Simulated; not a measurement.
# PtS2/PtS2 (1T bilayer): band edges against the vacuum level

Wanted: ionisation potential and electron affinity of PtS2/PtS2 (1T bilayer) from density functionals and G0W0.

Calculated with an electronic-structure code; density functionals and G0W0, plane waves, PAW, Coulomb interaction cut off across the vacuum.

Report form: the programs' logs are mostly left out.

### 1. The starting structure

The cell holds 6 atoms: 2 Pt and 4 S. Cell: a = 3.542 Å, b = 3.542 Å, c = 40.100 Å, α = 90.0°, β = 90.0°, γ = 120.0°. Regions: layer 1 (PtS2), 3 atoms (1 Pt and 2 S); layer 2 (PtS2), 3 atoms (1 Pt and 2 S). Vacuum lies along c.

The structure was relaxed with PBE-D3(BJ). In the band run's own cell and settings the largest force is 0.08 eV/Å. The runs that relaxed it are not among those shown. Spin-orbit coupling is left out unless a step names it. The Coulomb interaction is cut off across the vacuum.

### 2. PBE, 6×6×1 mesh

The cheap functional maps the bands first; the places of the edges decide which points the dearer methods must see.

This step: DFT, PBE, plane waves, PAW; PAW set soft_1.

input.yaml

```yaml
crystal:
  lattice:
    - [3.5417747364, 0.0, 0.0]
    - [-1.7708873682, 3.0672668962, 0.0]
    - [0.0, 0.0, 40.1]
  atoms:
    - { symbol: Pt, position: [0.0, 0.0, 0.4256054526] }
    - { symbol: S, position: [0.3333333333, 0.6666666667, 0.4564877211] }
    - { symbol: S, position: [0.6666666667, 0.3333333333, 0.3946375626] }
    - { symbol: Pt, position: [0.6666666667, 0.3333333333, 0.5743945474] }
    - { symbol: S, position: [0.0, 0.0, 0.6053624374] }
    - { symbol: S, position: [0.3333333333, 0.6666666667, 0.5435122789] }
  periodic: [true, true, false]
kpoints:
  mp_grid: { grid: [6, 6, 1] }
  band_path:
    path:
      - [0, 0, 0]
      - [0.5, 0, 0]
      - [0.3333333333333, 0.3333333333333, 0]
      - [0, 0, 0]
    npoints: 10
hamiltonian:
  xc: pbe
  pseudopotentials: { kind: paw, paw: { folder: soft_1 } }
scf:
  occupations: { method: fermi_dirac, width: 0.02 }
  n_extra_bands: 6
output:
  eigenvalues: true
  forces: true
  stress: true
  write_density: true
  write_potential: true
  elf: true
  volumetric_format: npy
```

On the command line:

```
$ dft run input.yaml --threads 4 --pin off --max-ram 17510MiB --backend cpu --events-out ev --progress --plain --runs-dir out
```

The job ended after 5.6 s (4 threads of Arm Neoverse V2, shared host; peak memory 0.78 GiB).

Numbers from this step:

```yaml
filled_bands: 30
gap: 1.340 eV
valence_top_at: k = (0.100, 0.100, 0.000)
conduction_bottom_at: k = (0.250, 0.000, 0.000)
least_direct_gap: 1.493 eV
cell_height: 40.1 Å
thickness_between_outer_atoms: 8.450 Å
ionisation_potential_top_face: 6.023 eV
electron_affinity_top_face: 4.683 eV
```

The gap is indirect, with the least direct gap 0.15 eV higher.

Table of planar mean of the electrostatic potential energy by height above the sheet's middle:

```csv
height above the sheet's middle (Å),planar mean of the electrostatic potential energy (eV)
-8.0,-6.1e-4
-7.5,-0.00228
-7.0,-0.00935
-6.5,-0.0409
-6.0,-0.182
-5.5,-0.817
-5.0,-3.97
-4.5,-10.9
-4.0,-13.4
-3.5,-16.6
-3.0,-19.6
-2.5,-16.9
-2.0,-13.5
-1.5,-11.2
-1.0,-4.42
-0.5,-1.04
0.0,-0.474
0.5,-1.04
1.0,-4.42
1.5,-11.2
2.0,-13.5
2.5,-16.9
3.0,-19.6
3.5,-16.6
4.0,-13.4
4.5,-10.9
5.0,-3.97
5.5,-0.817
6.0,-0.182
6.5,-0.0409
7.0,-0.00935
7.5,-0.00228
8.0,-6.1e-4
```

### 3. HSE06, 6×6×1 mesh

HSE06 mixes in a quarter of exact exchange at short range. Exchange couples all pairs of k points, which makes a full band path dear, so levels are read on the mesh and at chosen points.

This step: DFT, HSE06, plane waves, PAW; PAW set soft_1.

input.yaml: that of step 2 with these lines changed.

```diff
@@ -17,12 +17,14 @@
     path:
-      - [0, 0, 0]
-      - [0.5, 0, 0]
-      - [0.3333333333333, 0.3333333333333, 0]
-      - [0, 0, 0]
-    npoints: 10
+      - [0.0, 0.0, 0.0]
+      - [0.5, 0.0, 0.0]
+      - [0.3333333333, 0.3333333333, 0.0]
+      - [0.1, 0.1, 0.0]
+      - [0.25, 0.0, 0.0]
+      - [0.2, 0.0, 0.0]
+    npoints: 1
 hamiltonian:
-  xc: pbe
+  xc: hse06
   pseudopotentials: { kind: paw, paw: { folder: soft_1 } }
 scf:
-  occupations: { method: fermi_dirac, width: 0.02 }
+  occupations: { method: fixed }
   n_extra_bands: 6
@@ -30,4 +32,2 @@
   eigenvalues: true
-  forces: true
-  stress: true
   write_density: true
```

The job ended after 2.2 min (4 threads; peak memory 6.5 GiB).

This step gave:

* gap: 2.137 eV
* valence top at: k = (0.100, 0.100, 0.000)
* conduction bottom at: k = (0.250, 0.000, 0.000)
* least direct gap: 2.281 eV
* cell height: 40.1 Å
* thickness between outer atoms: 8.450 Å
* ionisation potential (top face): 6.662 eV
* electron affinity (top face): 4.526 eV
* exact-exchange fraction: 0.25

The gap stands +0.80 eV against PBE.

### 4. G0W0@PBE, 289 bands, 6×6×1 mesh

Now the one-shot GW correction: screening in the RPA, then the self-energy of the levels asked for. This step takes PAW set soft_1 files.

This step: G0W0 on PBE, plane waves, PAW; PAW set soft_1.

input.yaml: that of step 3 with these lines changed.

```diff
@@ -15,13 +15,4 @@
   mp_grid: { grid: [6, 6, 1] }
-  band_path:
-    path:
-      - [0.0, 0.0, 0.0]
-      - [0.5, 0.0, 0.0]
-      - [0.3333333333, 0.3333333333, 0.0]
-      - [0.1, 0.1, 0.0]
-      - [0.25, 0.0, 0.0]
-      - [0.2, 0.0, 0.0]
-    npoints: 1
 hamiltonian:
-  xc: hse06
+  xc: pbe
   pseudopotentials: { kind: paw, paw: { folder: soft_1 } }
@@ -29,8 +20,7 @@
   occupations: { method: fixed }
-  n_extra_bands: 6
-output:
-  eigenvalues: true
-  write_density: true
-  write_potential: true
-  elf: true
-  volumetric_format: npy
+gw:
+  n_empty_bands: 259
+  ecut_chi: 41
+  qp_bands: [v2, c2]
+  qp_kpoints: band_edges
+  screening: { model: contour_deformation }
```

Wall time 71 s (4 threads); peak memory 1.9 GiB.

This step gave:

```yaml
bands_summed: 289
plane_waves_in_the_screening_matrix: 239
g0w0_gap_on_the_mesh: 2.424 eV
k_of_the_valence_top: 0, 0.1667, 0
k_of_the_conduction_bottom: 0, 0.1667, 0
starting_gap_on_the_mesh: 1.676 eV
least_direct_g0w0_gap_on_the_computed_points: 2.424 eV
```

The gap on the mesh goes from 1.68 eV to 2.42 eV, a correction of +0.75 eV. Between the two edge states, bare exchange in place of the xc potential would open the gap by 5.82 eV, and correlation takes back 5.07 eV. The start differs from the 1.34 eV found before because this mesh misses an edge.

### 5. G0W0@PBE, 672 bands, 6×6×1 mesh

Another rung: the empty bands reach about as high as the screening cutoff, so the two stay in balance.

input.yaml: that of step 4 with these lines changed.

```diff
@@ -20,5 +20,6 @@
   occupations: { method: fixed }
+  convergence: { dr2_threshold: 1.0e-10 }
 gw:
-  n_empty_bands: 259
-  ecut_chi: 41
+  n_empty_bands: 642
+  ecut_chi: 75.0
   qp_bands: [v2, c2]
```

It took 7.2 min on 4 threads; peak memory 4.9 GiB.

This step gave:

| Property | Result |
| --- | --- |
| bands summed | 672 |
| plane waves in the screening matrix | 699 |
| G0W0 gap on the mesh | 2.480 eV |
| k of the valence top | 0, 0.1667, 0 |
| k of the conduction bottom | 0, 0.1667, 0 |
| starting gap on the mesh | 1.676 eV |
| least direct G0W0 gap on the computed points | 2.480 eV |

Against the run with 6×6×1 mesh, 259 empty bands, screening to 41 eV, PAW set soft_1 files, the gap moves by +0.06 eV.

### 6. Edges on one scale

Energies in eV below the vacuum level of the top face. Times are wall times on 4 threads of Arm Neoverse V2, shared host, good to a factor of about two.

```
              level   mesh  ionisation potential  electron affinity  difference     time
                PBE  6×6×1                  6.02               4.68        1.34    5.6 s
              HSE06  6×6×1                  6.66               4.53        2.14  2.2 min
G0W0@PBE, 289 bands  6×6×1                  5.98               3.56        2.42     71 s
G0W0@PBE, 672 bands  6×6×1                  6.28               3.80        2.48  7.2 min
```

### 7. What came out

```yaml
pbe: IP 6.02 eV, EA 4.68 eV
hse06: IP 6.66 eV, EA 4.53 eV
g0w0_pbe_672_bands_short_of_the_band_limit: IP 6.28 eV, EA 3.80 eV
estimated_g0w0_limit: IP 6.51 eV, EA 3.99 eV
known_limits: not at the basis limit; coarse mesh for a sheet; no spin polarisation; d states lean on the start; no spin-orbit coupling
```

**Reading.** From 289 to 672 bands the ionisation potential grows by +0.30 eV while the gap changes by +0.06 eV. A line in one over the bands estimates limits of 6.51 eV and 3.99 eV. The 6×6×1 mesh misses a band edge: over a band path and the mesh of a run apart the PBE gap is 1.34 eV, so the G0W0 gap over the zone may lie about 0.34 eV below its value on the mesh. Absolute G0W0 levels, the valence edge above all, usually converge more slowly with bands than the gap, and all values hold for this one mesh. The mesh in the plane is coarse for a sheet; gap and any exciton binding can still move on denser ones. The runs have no spin polarisation. For a closed low-spin shell that is the natural state; where a d or f shell is open it is a constraint, and the gap is then not the crystal's own. With d states at the gap, one-shot GW leans hard on its start. The many-body steps are scalar-relativistic: spin-orbit coupling is not in them.

[Paths, hosts, dates, memory and timing lines, banners, echoed tables and standing remarks are left out of the program output.]

[Logs are printed without paths, hosts, clocks, repeated set-up lines and the standing remarks that a program may print on its own settings, such as how far it seeks lower states.]

[Runs of the session that timed out or met a known fault of the program may be left out.]

[Cells called generated may have been cut or substituted from an entry of the Crystallography Open Database or the Materials Project.]

[Hosts, paths, dates, database ids (printed as entryN), source tags and the programs' standing remarks are cut or masked in the printed files.]
